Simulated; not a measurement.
# SrBe (built on the sites of a database entry of SrMg): vibrational entropy S against temperature, fitted and tested on a withheld row

System: SrBe (built on the sites of a database entry of SrMg), 1 Sr and 1 Be in the cell, space group Pm-3m. Cell as run: a = 3.699, b = 3.699, c = 3.699 Å, angles 90.0, 90.0, 90.0°, 2 atoms. From the study “Lattice dynamics of SrBe (built on the sites of a database entry of SrMg)”.

Method: DFT PBEsol, scalar-relativistic, plane waves, norm-conserving pseudopotentials. Settings shared by all rows: cutoff 1197.3 eV, 12×12×12 k-mesh, 4×4×4 q-mesh, Methfessel-Paxton occupations, smearing width 0.15 eV. The starting cell was built on a prototype and not taken from a measurement, so the phase need not exist. These are harmonic frequencies at zero temperature: anharmonic shifts, linewidths and thermal expansion are left out.

Harmonic thermodynamic functions per atom, from the density of states. Interpolated from a 4×4×4 q mesh.

Computed values, one withheld:

```csv
temperature (K),vibrational entropy S (J/mol-atom/K)
0,0.00
50,4.46
100,12.84
200,26.11
300,?
400,42.13
500,47.53
600,51.99
700,55.78
800,59.08
900,61.99
1000,64.60
```

Fit the rows given and predict the vibrational entropy S at temperature = 300 K.

**Law.** At high temperature the harmonic entropy is S = 3R [ln(T/θ₀) + 1] + b/T², with kθ₀ the geometric mean of ħω, so S − 3R ln T is a straight line in 1/T² (3R = 24.943 J/(mol K), T in K). Only rows from 300 K up are used. In symbols, S − 3R ln T = c0 + c1 (10⁴/T²), with vibrational entropy S in J/mol-atom/K.

**Fit.** Least squares on 7 rows: the means are 0.026951 for 10⁴/T² and -107.578 for S − 3R ln T; the sums about the means are Sxx = 0.00210642 and Sxy = 0.0153867. So c1 = Sxy/Sxx = 7.3047 and c0 = -107.578 − c1 × 0.026951 = -107.774.

```csv
temperature (K),10⁴/T²,S − 3R ln T,computed,fit,computed − fit
400,0.0625,-107.3175,42.13,42.130,0.000
500,0.04,-107.4835,47.53,47.532,-0.002
600,0.027778,-107.5712,51.99,51.990,0.000
700,0.020408,-107.6262,55.78,55.781,-0.001
800,0.015625,-107.6569,59.08,59.077,0.003
900,0.012346,-107.6849,61.99,61.991,-0.001
1000,0.01,-107.7029,64.60,64.602,-0.002
```

The intercept is 3R (1 − ln θ₀), so θ₀ = exp(1 − c0/3R) = 205 K, or 142 cm⁻¹.

**Prediction.** At temperature = 300 K, 10⁴/T² = 0.11111, the fit gives S − 3R ln T = -106.9624, so the law predicts 35.309 J/mol-atom/K. The computed value is 35.30 J/mol-atom/K, 0.009 below the prediction (under 0.1 % of it). The row lies beyond the fitted rows, so this is an extrapolation.

Cost of the run (DFPT phonons, PBEsol, SrBe, 2 atoms, k-mesh 12×12×12, cutoff 1197.3 eV, q-mesh 4×4×4): 7.6 min of wall time on 4 threads of Arm Neoverse V2, shared host.

[Logs are printed without paths, hosts, clocks, repeated set-up lines and the standing remarks that a program may print on its own settings, such as how far it seeks lower states.]

[Hosts, paths, dates, database ids (printed as entryN), source tags and the programs' standing remarks are cut or masked in the printed files.]
